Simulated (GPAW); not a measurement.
**Core-hole calculation of the Ge K edge in Fe3Ge (Pm-3m)**

Aim: the near-edge shape at the Ge K edge of Fe3Ge (Pm-3m), and what the core hole does to it.

Calculated with GPAW 26.7.0; X-ray absorption from dipole matrix elements to empty bands, plane-wave PAW LDA.

Report form: the programs' logs are mostly left out.

## (1) Starting point

It takes space group Pm-3m (No. 221, cubic). Conventional cell: a = 3.661 Å, b = 3.661 Å, c = 3.661 Å, α = 90.00°, β = 90.00°, γ = 90.00°. Ge has 12 Fe at 2.59 Å nearest. Nearest to Fe lie 8 Fe at 2.59 Å and 4 Ge at 2.59 Å. Farther neighbours are not listed.

Structure file:

```xyz
4
Lattice="3.6605 0.0000 0.0000 0.0000 3.6605 0.0000 0.0000 0.0000 3.6605" Properties=species:S:1:pos:R:3 pbc="T T T"
Ge    0.0000    0.0000    0.0000
Fe    1.8303    0.0000    1.8303
Fe    1.8303    1.8303    0.0000
Fe    0.0000    1.8303    1.8303
```

## (2) Ground state of the crystal

The ground state comes first: it tells whether the system has a gap, which decides how the excited electron is treated.

The input, scf.py:

```python
import numpy as np
from ase import Atoms
from ase.parallel import parprint, paropen
from gpaw import GPAW, PW, FermiDirac, Mixer, MixerDif, setup_paths
from gpaw.test import gen
setup_paths.insert(0, '.')
gen('Ge', name='nch1s', xcname='LDA', corehole=(1, 0, 0), write_xml=True)
from gpaw.mpi import world
world.barrier()

atoms = Atoms('GeFe3',
    cell=[[3.66050052, 0, 0],
     [0, 3.66050052, 0],
     [0, 0, 3.66050052]],
    scaled_positions=[[0, 0, 0],
     [0.5, 0, 0.5],
     [0.5, 0.5, 0],
     [0, 0.5, 0.5]],
    magmoms=[0.0, 4.0, 4.0, 4.0],
    pbc=True)
atoms.calc = calc = GPAW(legacy_gpaw=True, mode=PW(430, force_complex_dtype=True), xc='LDA', setups={0: 'nch1s'},
    kpts={'size': (7, 7, 7), 'gamma': True}, occupations=FermiDirac(0.05),
    charge=0, mixer=MixerDif(0.05, 8, 50), maxiter=150,
    convergence={'density': 0.0001, 'eigenstates': 1e-6}, txt='scf.txt')
energy = atoms.get_potential_energy() + calc.get_reference_energy()
ef = calc.get_fermi_level()
out = dict(energy=energy, fermi=ef, forces=atoms.get_forces().tolist(), magmoms=atoms.get_magnetic_moments().tolist())
parprint(f'all-electron energy {energy:.4f} eV, Fermi level {ef:.4f} eV')
ev = np.array([[calc.get_eigenvalues(k, s) for k in range(len(calc.get_ibz_k_points()))] for s in range(calc.get_number_of_spins())])
out['homo'], out['lumo'], out['counts'] = ev[ev < ef].max(), ev[ev > ef].min(), sorted(set((ev < ef).sum((0, 2)).tolist()))
out['filled'] = (ev[:, 0] < ef).sum(1).tolist()
import json
with paropen('out.json', 'w') as f:
    json.dump(out, f)
```

Run with:

```
OMP_NUM_THREADS=1 mpirun -n 4 gpaw python scf.py
```

Run time: 12 s. Hardware: 4 MPI ranks of Intel Xeon Platinum 8488C (Sapphire Rapids), shared host; peak memory 0.21 GiB.

The mesh shows no gap, so the system is treated as a metal and the core electron is put at the Fermi level (neutral cell).

Site moments (μB): -0.07, 2.09, 2.09, 2.09.

## (3) Spectrum without a core hole, Ge atom 1

Without a hole the spectrum is the empty density of states of the right symmetry on the absorber, weighted by matrix elements. It needs only the small cell and serves as the baseline. The data set with a hole of occupation 0 only carries the core orbital.

The absorber has 12 Fe at 2.59 Å (cuboctahedral, site symmetry m-3m).

The input, xas.py:

```python
import numpy as np
from ase import Atoms
from ase.parallel import parprint, paropen
from gpaw import GPAW, PW, FermiDirac, Mixer, MixerDif, setup_paths
from gpaw.test import gen
setup_paths.insert(0, '.')
gen('Ge', name='nch1s', xcname='LDA', corehole=(1, 0, 0), write_xml=True)
from gpaw.mpi import world
world.barrier()

atoms = Atoms('GeFe3',
    cell=[[3.66050052, 0, 0],
     [0, 3.66050052, 0],
     [0, 0, 3.66050052]],
    scaled_positions=[[0, 0, 0],
     [0.5, 0, 0.5],
     [0.5, 0.5, 0],
     [0, 0.5, 0.5]],
    magmoms=[0.0, 4.0, 4.0, 4.0],
    pbc=True)
atoms.calc = calc = GPAW(legacy_gpaw=True, mode=PW(430, force_complex_dtype=True), xc='LDA', setups={0: 'nch1s'},
    kpts={'size': (9, 9, 9), 'gamma': True}, occupations=FermiDirac(0.1),
    charge=0, mixer=MixerDif(0.05, 8, 50), maxiter=150,
    convergence={'density': 0.0001, 'eigenstates': 1e-6}, txt='scf.txt')
energy = atoms.get_potential_energy() + calc.get_reference_energy()
ef = calc.get_fermi_level()
out = dict(energy=energy, fermi=ef, forces=atoms.get_forces().tolist(), magmoms=atoms.get_magnetic_moments().tolist())
parprint(f'all-electron energy {energy:.4f} eV, Fermi level {ef:.4f} eV')
ev = np.array([[calc.get_eigenvalues(k, s) for k in range(len(calc.get_ibz_k_points()))] for s in range(calc.get_number_of_spins())])
out['homo'], out['lumo'], out['counts'] = ev[ev < ef].max(), ev[ev > ef].min(), sorted(set((ev < ef).sum((0, 2)).tolist()))
out['filled'] = (ev[:, 0] < ef).sum(1).tolist()

from ase.units import Ha
from gpaw.xas import dipole_matrix_elements
nb = int(calc.get_number_of_electrons() / 2) + 47
top = nb
nscf = calc.fixed_density(kpts={'size': (6, 6, 6), 'gamma': True},
    convergence={'eigenstates': 1.0}, txt='nscf.txt')
nscf.diagonalize_full_hamiltonian(nbands=nb)
cell = atoms.cell.array
ops = [cell.T @ U.T @ np.linalg.inv(cell.T) for U in nscf.wfs.kd.symmetry.op_scc]
E = np.arange(-25, 34, 0.1)
fwhm = np.interp(E, [4, 25], [1.96, 3.5])
Y, X, zero, highest = 0, 0, 1e9, 1e9
for spin in range(nscf.get_number_of_spins()):
    wfs = nscf.wfs
    mine = wfs.bd.get_slice()  # this rank's bands
    A = dipole_matrix_elements(wfs.setups[0])
    eps = np.zeros((wfs.kd.nibzkpts, nb))
    d = np.zeros((3, A.shape[1], wfs.kd.nibzkpts, nb), complex)
    for kpt in wfs.kpt_u:
        if kpt.s == spin and 0 in kpt.P_ani:
            eps[kpt.k, mine] = kpt.eps_n * Ha
            d[:, :, kpt.k, mine] = (kpt.weight * wfs.nspins / 2) ** 0.5 * np.inner(A, kpt.P_ani[0])
    world.sum(eps)
    world.sum(d)
    T = np.einsum('amkn,bmkn->abkn', d, d.conj()).real
    T = sum(np.einsum('ai,ijkn,bj->abkn', R, T, R) for R in ops) / len(ops)
    empty = eps > ef
    zero, highest = min(zero, eps[empty].min()), min(highest, eps[:, top - 1].min())
    lines = [(eps, T, empty)] if spin == 0 else lines + [(eps, T, empty)]
for eps, T, empty in lines:
    f = np.einsum('aakn->akn', T).reshape(3, -1)
    x = eps.ravel() - zero
    w = np.interp(x, E, fwhm) / 2.35482
    g = np.exp(-0.5 * ((E[:, None] - x) / w) ** 2) / (w * (2 * np.pi) ** 0.5)
    Y = Y + (f * empty.ravel()) @ g.T
    X = X + (f * ~empty.ravel()) @ g.T
out.update(E=E.round(2).tolist(), xas=Y.tolist(), xes=X.tolist(), zero=zero, valid=highest - zero, nk=len(eps), nb=nb)
for i in range(0, len(E), 10):
    parprint(f'{E[i]:7.2f}', *(f'{v:10.3e}' for v in Y[:, i]))
import json
with paropen('out.json', 'w') as f:
    json.dump(out, f)
```

Run with:

```
OMP_NUM_THREADS=1 mpirun -n 4 gpaw python xas.py
```

The job ended after 39 s (4 MPI ranks; peak memory 0.35 GiB).

The Ge K spectrum, Ge atom 1, no core hole (energy from the lowest empty level; intensity scaled to a mean of 1 over the first 20 eV):

```tsv
E (eV)	intensity
-2.0	0.01
-1.5	0.02
-1.0	0.08
-0.5	0.19
0.0	0.36
0.5	0.53
1.0	0.69
1.5	0.83
2.0	0.94
2.5	0.98
3.0	0.94
3.5	0.85
4.0	0.74
4.5	0.65
5.0	0.58
5.5	0.57
6.0	0.64
6.5	0.82
7.0	1.08
7.5	1.35
8.0	1.55
8.5	1.62
9.0	1.57
9.5	1.47
10.0	1.41
10.5	1.43
11.0	1.51
11.5	1.57
12.0	1.54
12.5	1.38
13.0	1.15
13.5	0.94
14.0	0.82
14.5	0.79
15.0	0.83
15.5	0.88
16.0	0.92
16.5	0.91
17.0	0.88
17.5	0.82
18.0	0.77
18.5	0.74
19.0	0.75
19.5	0.78
20.0	0.83
20.5	0.87
21.0	0.91
21.5	0.92
22.0	0.90
22.5	0.85
23.0	0.79
23.5	0.73
24.0	0.69
24.5	0.66
25.0	0.65
25.5	0.66
26.0	0.68
26.5	0.70
27.0	0.72
27.5	0.72
28.0	0.71
28.5	0.70
29.0	0.69
29.5	0.68
30.0	0.67
30.5	0.65
31.0	0.64
31.5	0.63
32.0	0.65
```

Main maxima below 30 eV (height): 2.4 eV (0.98), 8.6 eV (1.62), 11.6 eV (1.58), 16.2 eV (0.92), 21.4 eV (0.92) and 27.4 eV (0.72). A K edge sees empty p states on the absorber.

The same matrix elements for filled bands give the Ge K emission of Ge atom 1 (ground-state approximation; energy from the lowest empty level, largest value 1):

```tsv
E (eV)	emission
-24.00	0.00
-23.25	0.00
-22.50	0.00
-21.75	0.00
-21.00	0.00
-20.25	0.00
-19.50	0.00
-18.75	0.00
-18.00	0.00
-17.25	0.00
-16.50	0.00
-15.75	0.00
-15.00	0.00
-14.25	0.00
-13.50	0.00
-12.75	0.00
-12.00	0.00
-11.25	0.01
-10.50	0.01
-9.75	0.01
-9.00	0.01
-8.25	0.04
-7.50	0.14
-6.75	0.36
-6.00	0.65
-5.25	0.87
-4.50	0.99
-3.75	0.96
-3.00	0.74
-2.25	0.46
-1.50	0.30
-0.75	0.19
0.00	0.08
0.75	0.02
1.50	0.00
2.25	0.00
3.00	0.00
```

Emission maxima: -4.2 eV (1.00).

## (4) Reference energy of the supercell

The photon energy needs a difference of total energies, so the cell and mesh of the coming hole run are first run without a hole.

Changes to scf.py since step 2:

```diff
@@ -10,14 +10,26 @@
 
-atoms = Atoms('GeFe3',
-    cell=[[3.66050052, 0, 0],
-     [0, 3.66050052, 0],
-     [0, 0, 3.66050052]],
+atoms = Atoms('Ge4Fe12',
+    cell=[[3.66050052, 3.66050052, 3.66050052],
+     [-3.66050052, 3.66050052, -3.66050052],
+     [-3.66050052, -3.66050052, 3.66050052]],
     scaled_positions=[[0, 0, 0],
+     [0, 0.5, 0.5],
      [0.5, 0, 0.5],
      [0.5, 0.5, 0],
-     [0, 0.5, 0.5]],
-    magmoms=[0.0, 4.0, 4.0, 4.0],
+     [0.25, 0.75, 0],
+     [0.25, 0.25, 0.5],
+     [0.75, 0.75, 0.5],
+     [0.75, 0.25, 0],
+     [0.25, 0, 0.75],
+     [0.25, 0.5, 0.25],
+     [0.75, 0, 0.25],
+     [0.75, 0.5, 0.75],
+     [0.5, 0.25, 0.25],
+     [0.5, 0.75, 0.75],
+     [0, 0.25, 0.75],
+     [0, 0.75, 0.25]],
+    magmoms=[0.0, 0.0, 0.0, 0.0, 4.0, 4.0, 4.0, 4.0, 4.0, 4.0, 4.0, 4.0, 4.0, 4.0, 4.0, 4.0],
     pbc=True)
 atoms.calc = calc = GPAW(legacy_gpaw=True, mode=PW(430, force_complex_dtype=True), xc='LDA', setups={0: 'nch1s'},
-    kpts={'size': (7, 7, 7), 'gamma': True}, occupations=FermiDirac(0.05),
+    kpts={'size': (4, 4, 4), 'gamma': True}, occupations=FermiDirac(0.1),
     charge=0, mixer=MixerDif(0.05, 8, 50), maxiter=150,
```

Run with:

```
OMP_NUM_THREADS=1 mpirun -n 4 gpaw python scf.py
```

It took 62 s on 4 MPI ranks; peak memory 0.54 GiB.

Reference energy: -642909.102 eV with the cores included.

## (5) Spectrum with XCH, Ge atom 1

The holes are 6.3 Å apart. In GPAW the data set carries the hole's charge, so charge=0 means a charged cell and charge=-1 a neutral one. The excited electron is kept in the cell, where it fills the lowest empty states and screens the hole. After the field has converged, empty bands are computed with the density fixed and the dipole matrix elements are summed.

Changes to xas.py since step 3:

```diff
@@ -6,3 +6,3 @@
 setup_paths.insert(0, '.')
-gen('Ge', name='nch1s', xcname='LDA', corehole=(1, 0, 0), write_xml=True)
+gen('Ge', name='fch1s', xcname='LDA', corehole=(1, 0, 1), write_xml=True)
 from gpaw.mpi import world
@@ -10,15 +10,27 @@
 
-atoms = Atoms('GeFe3',
-    cell=[[3.66050052, 0, 0],
-     [0, 3.66050052, 0],
-     [0, 0, 3.66050052]],
+atoms = Atoms('Ge4Fe12',
+    cell=[[3.66050052, 3.66050052, 3.66050052],
+     [-3.66050052, 3.66050052, -3.66050052],
+     [-3.66050052, -3.66050052, 3.66050052]],
     scaled_positions=[[0, 0, 0],
+     [0, 0.5, 0.5],
      [0.5, 0, 0.5],
      [0.5, 0.5, 0],
-     [0, 0.5, 0.5]],
-    magmoms=[0.0, 4.0, 4.0, 4.0],
+     [0.25, 0.75, 0],
+     [0.25, 0.25, 0.5],
+     [0.75, 0.75, 0.5],
+     [0.75, 0.25, 0],
+     [0.25, 0, 0.75],
+     [0.25, 0.5, 0.25],
+     [0.75, 0, 0.25],
+     [0.75, 0.5, 0.75],
+     [0.5, 0.25, 0.25],
+     [0.5, 0.75, 0.75],
+     [0, 0.25, 0.75],
+     [0, 0.75, 0.25]],
+    magmoms=[0.0, 0.0, 0.0, 0.0, 4.0, 4.0, 4.0, 4.0, 4.0, 4.0, 4.0, 4.0, 4.0, 4.0, 4.0, 4.0],
     pbc=True)
-atoms.calc = calc = GPAW(legacy_gpaw=True, mode=PW(430, force_complex_dtype=True), xc='LDA', setups={0: 'nch1s'},
-    kpts={'size': (9, 9, 9), 'gamma': True}, occupations=FermiDirac(0.1),
-    charge=0, mixer=MixerDif(0.05, 8, 50), maxiter=150,
+atoms.calc = calc = GPAW(legacy_gpaw=True, mode=PW(430, force_complex_dtype=True), xc='LDA', setups={0: 'fch1s'},
+    kpts={'size': (4, 4, 4), 'gamma': True}, occupations=FermiDirac(0.1),
+    charge=-1, mixer=MixerDif(0.05, 8, 50), maxiter=150,
     convergence={'density': 0.0001, 'eigenstates': 1e-6}, txt='scf.txt')
@@ -34,10 +46,9 @@
 from gpaw.xas import dipole_matrix_elements
-nb = int(calc.get_number_of_electrons() / 2) + 47
-top = nb
-nscf = calc.fixed_density(kpts={'size': (6, 6, 6), 'gamma': True},
-    convergence={'eigenstates': 1.0}, txt='nscf.txt')
-nscf.diagonalize_full_hamiltonian(nbands=nb)
+nb = int(calc.get_number_of_electrons() / 2) + 179
+top, nb = nb, nb + 8 + nb // 12
+nscf = calc.fixed_density(kpts={'size': (4, 4, 4), 'gamma': True}, nbands=nb,
+    convergence={'bands': top, 'eigenstates': 5e-3}, maxiter=60, txt='nscf.txt')
 cell = atoms.cell.array
 ops = [cell.T @ U.T @ np.linalg.inv(cell.T) for U in nscf.wfs.kd.symmetry.op_scc]
-E = np.arange(-25, 34, 0.1)
+E = np.arange(-6, 34, 0.1)
 fwhm = np.interp(E, [4, 25], [1.96, 3.5])
```

Run with:

```
OMP_NUM_THREADS=1 mpirun -n 4 gpaw python xas.py
```

Elapsed: 2.3 min, on 4 MPI ranks; peak memory 0.75 GiB.

The Ge K spectrum, Ge atom 1, excited-electron core hole (neutral cell) (energy from the lowest empty level; intensity scaled to a mean of 1 over the first 20 eV):

```tsv
E (eV)	intensity
-2.0	0.01
-1.5	0.04
-1.0	0.12
-0.5	0.29
0.0	0.52
0.5	0.75
1.0	0.95
1.5	1.10
2.0	1.17
2.5	1.12
3.0	0.99
3.5	0.84
4.0	0.74
4.5	0.72
5.0	0.79
5.5	0.94
6.0	1.16
6.5	1.40
7.0	1.59
7.5	1.70
8.0	1.71
8.5	1.65
9.0	1.53
9.5	1.39
10.0	1.28
10.5	1.21
11.0	1.17
11.5	1.15
12.0	1.10
12.5	1.01
13.0	0.90
13.5	0.79
14.0	0.71
14.5	0.67
15.0	0.65
15.5	0.65
16.0	0.65
16.5	0.65
17.0	0.66
17.5	0.68
18.0	0.71
18.5	0.74
19.0	0.77
19.5	0.79
20.0	0.78
20.5	0.77
21.0	0.75
21.5	0.74
22.0	0.74
22.5	0.75
23.0	0.75
23.5	0.73
24.0	0.70
24.5	0.66
25.0	0.61
25.5	0.58
26.0	0.57
26.5	0.57
27.0	0.58
27.5	0.60
28.0	0.63
28.5	0.65
29.0	0.66
29.5	0.67
30.0	0.67
30.5	0.68
```

Main maxima below 30 eV (height): 2.0 eV (1.17), 7.8 eV (1.72) and 19.6 eV (0.79). 

## (6) Spectrum with FCH, Ge atom 1

The holes are 6.3 Å apart. In GPAW the data set carries the hole's charge, so charge=0 means a charged cell and charge=-1 a neutral one. The excited electron is left out and a uniform background balances the charge. After the field has converged, empty bands are computed with the density fixed and the dipole matrix elements are summed.

Changed against the first core-hole run: core hole to FCH.

Changes to xas.py since step 5:

```diff
@@ -34,3 +34,3 @@
     kpts={'size': (4, 4, 4), 'gamma': True}, occupations=FermiDirac(0.1),
-    charge=-1, mixer=MixerDif(0.05, 8, 50), maxiter=150,
+    charge=0, mixer=MixerDif(0.05, 8, 50), maxiter=150,
     convergence={'density': 0.0001, 'eigenstates': 1e-6}, txt='scf.txt')
```

The job ended after 2.2 min (4 MPI ranks; peak memory 0.75 GiB; 8.7 min of CPU time).

```tsv
E (eV)	first run	this run
-2.0	0.01	0.01
-1.0	0.12	0.13
0.0	0.52	0.53
1.0	0.95	0.93
2.0	1.17	1.17
3.0	0.99	1.02
4.0	0.74	0.76
5.0	0.79	0.76
6.0	1.16	1.09
7.0	1.59	1.53
8.0	1.71	1.71
9.0	1.53	1.56
10.0	1.28	1.31
11.0	1.17	1.18
12.0	1.10	1.12
13.0	0.90	0.94
14.0	0.71	0.73
15.0	0.65	0.66
16.0	0.65	0.65
17.0	0.66	0.66
18.0	0.71	0.70
19.0	0.77	0.76
20.0	0.78	0.79
21.0	0.75	0.76
22.0	0.74	0.74
23.0	0.75	0.75
24.0	0.70	0.71
25.0	0.61	0.63
26.0	0.57	0.57
27.0	0.58	0.57
28.0	0.63	0.62
29.0	0.66	0.66
30.0	0.67	0.67
```

Against the first run the r.m.s. difference is 3 %. The highest intensity below 24 eV goes from 7.8 eV (1.72) to 8.0 eV (1.71).

The photon energy of the zero moves by -0.11 eV.

## (7) Cell without a hole, the energy reference

The cell and mesh change for the next run, so it gets a reference energy of its own.

Changes to scf.py since step 4:

```diff
@@ -10,26 +10,14 @@
 
-atoms = Atoms('Ge4Fe12',
-    cell=[[3.66050052, 3.66050052, 3.66050052],
-     [-3.66050052, 3.66050052, -3.66050052],
-     [-3.66050052, -3.66050052, 3.66050052]],
+atoms = Atoms('GeFe3',
+    cell=[[3.66050052, 0, 0],
+     [0, 3.66050052, 0],
+     [0, 0, 3.66050052]],
     scaled_positions=[[0, 0, 0],
-     [0, 0.5, 0.5],
      [0.5, 0, 0.5],
      [0.5, 0.5, 0],
-     [0.25, 0.75, 0],
-     [0.25, 0.25, 0.5],
-     [0.75, 0.75, 0.5],
-     [0.75, 0.25, 0],
-     [0.25, 0, 0.75],
-     [0.25, 0.5, 0.25],
-     [0.75, 0, 0.25],
-     [0.75, 0.5, 0.75],
-     [0.5, 0.25, 0.25],
-     [0.5, 0.75, 0.75],
-     [0, 0.25, 0.75],
-     [0, 0.75, 0.25]],
-    magmoms=[0.0, 0.0, 0.0, 0.0, 4.0, 4.0, 4.0, 4.0, 4.0, 4.0, 4.0, 4.0, 4.0, 4.0, 4.0, 4.0],
+     [0, 0.5, 0.5]],
+    magmoms=[0.0, 4.0, 4.0, 4.0],
     pbc=True)
 atoms.calc = calc = GPAW(legacy_gpaw=True, mode=PW(430, force_complex_dtype=True), xc='LDA', setups={0: 'nch1s'},
-    kpts={'size': (4, 4, 4), 'gamma': True}, occupations=FermiDirac(0.1),
+    kpts={'size': (6, 6, 6), 'gamma': True}, occupations=FermiDirac(0.1),
     charge=0, mixer=MixerDif(0.05, 8, 50), maxiter=150,
```

Run with:

```
OMP_NUM_THREADS=1 mpirun -n 4 gpaw python scf.py
```

It took 10 s on 4 MPI ranks; peak memory 0.21 GiB.

(Continued in part 2 of 2.)

[Logs are printed without paths, hosts, clocks, repeated set-up lines and the standing remarks that a program may print on its own settings, such as how far it seeks lower states.]

[Hosts, paths, dates, database ids (printed as entryN), source tags and the programs' standing remarks are cut or masked in the printed files.]

[Lists of maxima count a maximum above −3 eV only where it reaches 4 % of the highest in the window and stands out from its surroundings by 2 % of it (1.5 % where it reaches 55 %); shoulders and weaker maxima are passed over, and of the rest the first, up to two pre-edge ones and the few strongest are named.]
